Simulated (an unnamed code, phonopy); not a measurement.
## TlGa (hypothetical): optical frequency at Gamma without the LO-TO term against V/V0, fitted and tested on a withheld row

System: TlGa (hypothetical), 1 Tl and 1 Ga in the cell, space group Fm-3m. Cell as run: a = 4.236, b = 4.236, c = 4.236 Å, angles 60.0, 60.0, 60.0°, 2 atoms. From the study “Grüneisen parameters and expansion of TlGa (hypothetical, Fm-3m)”.

Method: DFT PBE, scalar-relativistic, plane waves, PAW (unnamed code). Settings shared by all rows: cutoff 420 eV. Imaginary modes appear at V/V0 = 0.97, 0.985, 1, 1.015, 1.03 and 1.05, so too few stable volumes remain for a free-energy fit. In a metal soft modes also hang on the k-mesh and the smearing, which were not converged here.

Computed values, one withheld:

```csv
V/V0,optical frequency at Gamma without the LO-TO term (cm⁻¹)
0.97,107.34
0.985,104.14
1,100.76
1.015,?
1.03,94.54
1.05,91.19
```

**Question.** Choose a law, fit it, and give the withheld optical frequency at Gamma without the LO-TO term (V/V0 = 1.015).

**Law.** A mode with a constant Grüneisen parameter γ obeys ln ω = const − γ ln V, a straight line in u = ln(V/1.015). In symbols, ln ω = c0 + c1 u, with optical frequency at Gamma without the LO-TO term in cm⁻¹.

**Fit.** Least squares on 5 rows: the means are -0.0083334 for u and 4.59926 for ln ω; the sums about the means are Sxx = 0.00419557 and Sxy = -0.0087385. So c1 = Sxy/Sxx = -2.0828 and c0 = 4.59926 − c1 × (-0.0083334) = 4.5819.

```csv
V/V0,u,ln ω,computed,fit,computed − fit
0.97,-0.045348,4.6760,107.34,107.378,-0.038
0.985,-0.030002,4.6457,104.14,104.000,0.140
1,-0.014889,4.6127,100.76,100.777,-0.017
1.03,0.01467,4.5490,94.54,94.760,-0.220
1.05,0.033902,4.5129,91.19,91.039,0.151
```

The slope gives γ = −c1 = 2.08: the frequency falls as the cell expands.

**Prediction.** At V/V0 = 1.015, u = 0, the fit gives ln ω = 4.5819, so the law predicts 97.700 cm⁻¹. The computed value is 97.45 cm⁻¹, 0.250 below the prediction (0.3 % of it). The row lies between fitted rows, so this is an interpolation.

Wall times in the study that this comes from, which may hold more runs than are used here (unnamed code, PBE, TlGa, 2 atoms, cutoff 420 eV), all on 4 threads of Arm Neoverse V2, shared host:

| run | k-mesh | q-mesh | runs | wall time |
| --- | --- | --- | --- | --- |
| SCF | 6×6×6 | – | 1 | 0.31 s |
| cell relaxation | 6×6×6 | – | 1 | 2.1 s |
| cell relaxation | 12×12×12 | – | 2 | 2.6 to 3.3 s each |
| DFPT phonons | 12×12×12 | 4×4×4 | 6 | 4.7 to 5.3 min each |
| SCF | 12×12×12 | – | 5 | 0.84 to 1.1 s each |

[Logs are printed without paths, hosts, clocks, repeated set-up lines and the standing remarks that a program may print on its own settings, such as how far it seeks lower states.]

[Hosts, paths, dates, database ids (printed as entryN), source tags and the programs' standing remarks are cut or masked in the printed files.]

[A step with changed settings may run another functional than the one named; its input shows which.]
